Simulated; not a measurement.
# MoSSe/MoSSe (bilayer of trigonal-prismatic sheets): band gap by G0W0 on PBE, part 2 of 2

Wanted: the fundamental gap of MoSSe/MoSSe (bilayer of trigonal-prismatic sheets) with a many-body correction, and what it costs.

PBE, then G0W0 on it, plane waves, PAW. Known limits of the many-body steps: not at the basis limit; coarse mesh for a sheet; no spin-orbit coupling.

So far. Step 2 (The PBE band structure): The gap is indirect, with the least direct gap 0.25 eV higher. Step 3 (G0W0 on the 6×6×1 mesh): The gap on the mesh goes from 0.87 eV to 1.36 eV, a correction of +0.50 eV, though a band edge has moved to another state.

**3. G0W0 on the 6×6×1 mesh (continued)**

Level of this step: G0W0 on PBE, plane waves, PAW; PAW set soft_1.

Limits: finite bands, cutoff and mesh; coarse mesh for a sheet; no spin-orbit coupling. v1 is the top filled band, c1 the lowest empty one. Levels before and after the correction, in eV, zero at the valence-band top of each column:

```csv
,conduction bottom,valence top
Kohn-Sham,0.87,0.00
G0W0,1.36,0.00
```

```csv
,level,occupation,energy (eV)
Kohn-Sham,Γ v2,2,-0.636
Kohn-Sham,Γ v1,2,0.000
Kohn-Sham,Γ c1-c2,0,2.045
Kohn-Sham,(0.167 0.167 0) v2,2,-1.375
Kohn-Sham,(0.167 0.167 0) v1,2,-0.848
Kohn-Sham,(0.167 0.167 0) c1,0,0.902
Kohn-Sham,(0.167 0.167 0) c2,0,1.412
G0W0,Γ v2,2,-0.757
G0W0,Γ v1,2,0.000
G0W0,Γ c1-c2,0,2.585
G0W0,(0.167 0.167 0) v2,2,-1.517
G0W0,(0.167 0.167 0) v1,2,-0.923
G0W0,(0.167 0.167 0) c1,0,1.363
G0W0,(0.167 0.167 0) c2,0,1.934
```

How the two edges are built up, in eV (the quasiparticle level is the starting level plus Σx plus Σc less Vxc):

```csv
run,edge,start,Σx,Σc,Vxc,Z,QP
G0W0,valence top,-5.10,-19.28,0.73,-18.61,0.73,-5.04
G0W0,conduction bottom,-4.20,-13.67,-3.59,-17.79,0.73,-3.67
```

 Where G0W0 reorders the edges (G0W0), the two states listed lie further apart at the start than the starting gap.

**4. What spin-orbit coupling does to the gap**

Spin-orbit coupling can split or shift the edges; a non-collinear run measures by how much.

This step: DFT, PBE with spin-orbit coupling, plane waves, PAW; PAW set soft_1.

input.yaml

```yaml
crystal:
  lattice:
    - [3.2167932101, 0.0, 0.0]
    - [-1.6083966051, 2.7858246387, 0.0]
    - [0.0, 0.0, 42.0]
  atoms:
    - { symbol: Mo, position: [0.3333333333, 0.6666666667, 0.4289612056] }
    - { symbol: S, position: [0.6666666667, 0.3333333333, 0.4653944444] }
    - { symbol: Se, position: [0.6666666667, 0.3333333333, 0.3882719404] }
    - { symbol: Mo, position: [0.6666666667, 0.3333333333, 0.5752284647] }
    - { symbol: S, position: [0.0, 0.0, 0.6117280596] }
    - { symbol: Se, position: [0.0, 0.0, 0.5345905573] }
  periodic: [true, true, false]
kpoints:
  mp_grid: { grid: [9, 9, 1] }
  band_path:
    path: [[0.0, 0.0, 0.0], [0.5, 0.0, 0.0], [0.3333333333, 0.3333333333, 0.0]]
    npoints: 1
hamiltonian:
  xc: pbe
  pseudopotentials: { kind: paw_fr, paw: { folder: soft_1 } }
scf:
  occupations: { method: fermi_dirac, width: 0.02 }
  n_extra_bands: 12
magnetization:
  noncollinear: true
  spin_orbit: true
output:
  eigenvalues: true
```

Command:

```bash
> dft run input.yaml --threads 4 --pin off --max-ram 17510MiB --backend cpu --events-out ev --progress --plain --runs-dir out
```

Numbers of over 12 decimals in the logs are rounded to 6 here.

What it wrote:

```text
[...]
non-collinear run that drives no moment, with spin-orbit: no starting moment large enough to seed its density (crystal.atoms[].spin), no starting occupations that ask for one, no magnetisation constraint and no magnetic field, so the semilocal B_xc is pinned to zero
Crystal: 6 atoms, lattice volume = 376.380 Å³
Basis set: ecut = 420 eV, 7473 PW (Γ)
Bands: 84, of which v1, the nominal top of the filled ones, is band 72 counted from 1 (71 counted from 0)
Symmetry: 6 space group operations + 6 with time reversal
[...]
k-points: 12 of 81 (time reversal used)
Projection manifold: j_resolved (fully-relativistic pseudo-atomic orbitals)
[...]
SCF iter   1: F=—  HF=-22664.090530 eV  |F-HF|=—  |Δ(HF+E_count)|=         —  Δρ=4.31e-2  dr2=1.09e1  dr2_m=0.00e0 (ungated)  ethr=3.10e-3  |M|=0.00e0 ∫|m|=0.00e0 μB  |m|>n=0.0e0 m-floor=0.0e0 τ_xc=0.0e0  β_m=0.30  ⟨swp⟩=11.9  Hψ=6523  notcnv=0
[...]
spin=Noncollinear: Resta preconditioning applied to the charge; magnetization (m_x, m_y, m_z) channels mix plain (no charge-response kernel on spin).
SCF iter   2: F=—  HF=-22662.046743 eV  |F-HF|=—  |Δ(HF+E_count)|=    2.04e0  Δρ=1.63e-2  dr2=1.51e0  dr2_m=0.00e0 (ungated)  ethr=3.10e-3  |M|=0.00e0 ∫|m|=0.00e0 μB  |m|>n=0.0e0 m-floor=0.0e0 τ_xc=0.0e0  β_m=0.32  ⟨swp⟩=4.3  Hψ=2408  notcnv=0  defer=72
[...]
SCF iter  14: F=-22661.661164 eV  HF=-22661.661164 eV  |F-HF|=1.87e-8  |Δ(HF+E_count)|=   6.85e-8  Δρ=2.52e-6  dr2=4.49e-8  dr2_m=0.00e0 (ungated)  ethr=1.39e-10  |M|=0.00e0 ∫|m|=0.00e0 μB  |m|>n=0.0e0 m-floor=0.0e0 τ_xc=0.0e0  ⟨swp⟩=16.2  Hψ=5507  notcnv=0
SCF 1 converged in 14 iterations: F = -22661.661164 eV  dr2 = 4.49e-8
[...]
SCF converged after 14 iterations
Magnetization: |M| = 0.0000 μB,  M = (+0.0000, +0.0000, +0.0000) μB
Absolute magnetization: 0.0000 μB (∫|m|)
  site 0: m = (+0.0000, +0.0000, +0.0000) μB, |m| = 0.0000 μB  (R = 0.99 Å)
  site 1: m = (+0.0000, +0.0000, +0.0000) μB, |m| = 0.0000 μB  (R = 0.99 Å)
  site 2: m = (+0.0000, +0.0000, +0.0000) μB, |m| = 0.0000 μB  (R = 1.04 Å)
  site 3: m = (+0.0000, +0.0000, +0.0000) μB, |m| = 0.0000 μB  (R = 0.99 Å)
  site 4: m = (+0.0000, +0.0000, +0.0000) μB, |m| = 0.0000 μB  (R = 0.99 Å)
  site 5: m = (+0.0000, +0.0000, +0.0000) μB, |m| = 0.0000 μB  (R = 1.04 Å)
Free energy (F): -22661.661164 eV
[...]
Internal energy: -22661.661164 eV  (E = F + TS)
E sigma→0 (E₀):  -22661.661164 eV
Fermi energy:    -4.672493 eV
[...]
--- Band table (eV; the first three rows and the last of 12) ---
  k-point 0: bands = [... 68 lower, -5.7334, -5.7334, -5.0929, -5.0929, -3.1078, -3.1078, -3.0212, -3.0212, ... 8 higher]
  k-point 1: bands = [... 68 lower, -5.7308, -5.7171, -5.3474, -5.3419, -3.3857, -3.3744, -3.1670, -3.1532, ... 8 higher]
  k-point 2: bands = [... 68 lower, -6.2728, -6.2643, -5.8985, -5.8810, -3.9645, -3.9348, -3.4604, -3.4427, ... 8 higher]
  k-point 11: bands = [... 68 lower, -5.9770, -5.8100, -5.4313, -5.2649, -4.2429, -4.2293, -3.6834, -3.6693, ... 8 higher]
```

It took 78 s on 4 threads of Intel Xeon Platinum 8375C at 2.90GHz (Ice Lake), shared host; peak memory 2.6 GiB.

Numbers from this step:

```yaml
gap: 0.8500 eV
valence_top_at: Γ
conduction_bottom_at: K
least_direct_gap: 1.022 eV
cell_height: 42 Å
thickness_between_outer_atoms: 9.385 Å
ionisation_potential_top_face: 5.750 eV
electron_affinity_top_face: 4.900 eV
```

The gap stands −0.02 eV against PBE.

With spin-orbit coupling the PBE gap goes from 0.866 eV to 0.850 eV, a change of −0.016 eV, read at the same corners and edge points and on the mesh. Added to the G0W0 gap, 1.363 eV, it gives 1.347 eV.

**5. Outcome**

| Item | Value |
| --- | --- |
| PBE gap | 0.87 eV, indirect |
| G0W0 gap on the mesh | 1.36 eV, from k = Γ to k = (0.167, 0.167, 0.000) |
| with the spin-orbit change | 1.35 eV |
| GW settings | 6×6×1 mesh, 555 empty bands, screening to 75 eV, PAW set soft_1 files |
| known limits | not at the basis limit; coarse mesh for a sheet |

G0W0 changes the gap by +0.50 eV, from 0.87 eV to 1.36 eV on the mesh. The two states that bound the G0W0 gap shift by +0.07 and +0.53 eV on the run's own scale; in a sheet such absolute shifts are far from their band limit. G0W0 reorders the edges: its gap runs from Γ to (0.167, 0.167, 0.000), states that lie 0.90 eV apart in PBE. Like for like they move by +0.46 eV; the correction varies over the zone, so a rigid shift is only rough here. Z is 0.73 and 0.73 at the edges, as usual for well-defined quasiparticles. The GW step took 7.8 min, about 31 times the 15 s of the PBE step. The run is at finite bands, cutoff and mesh; with a second rung (260 bands and 41 eV gave 1.31 eV, 591 bands and 75 eV 1.36 eV), a line in one over the bands estimates the limit at 1.40 eV on this mesh. The mesh in the plane is coarse for a sheet; gap and any exciton binding can still move on denser ones.

[Paths, hosts, dates, memory and timing lines, banners, echoed tables and standing remarks are left out of the program output.]

[Logs are printed without paths, hosts, clocks, repeated set-up lines and the standing remarks that a program may print on its own settings, such as how far it seeks lower states.]

[Runs of the session that timed out or met a known fault of the program may be left out.]

[Cells called generated may have been cut or substituted from an entry of the Crystallography Open Database or the Materials Project.]

[Hosts, paths, dates, database ids (printed as entryN), source tags and the programs' standing remarks are cut or masked in the printed files.]
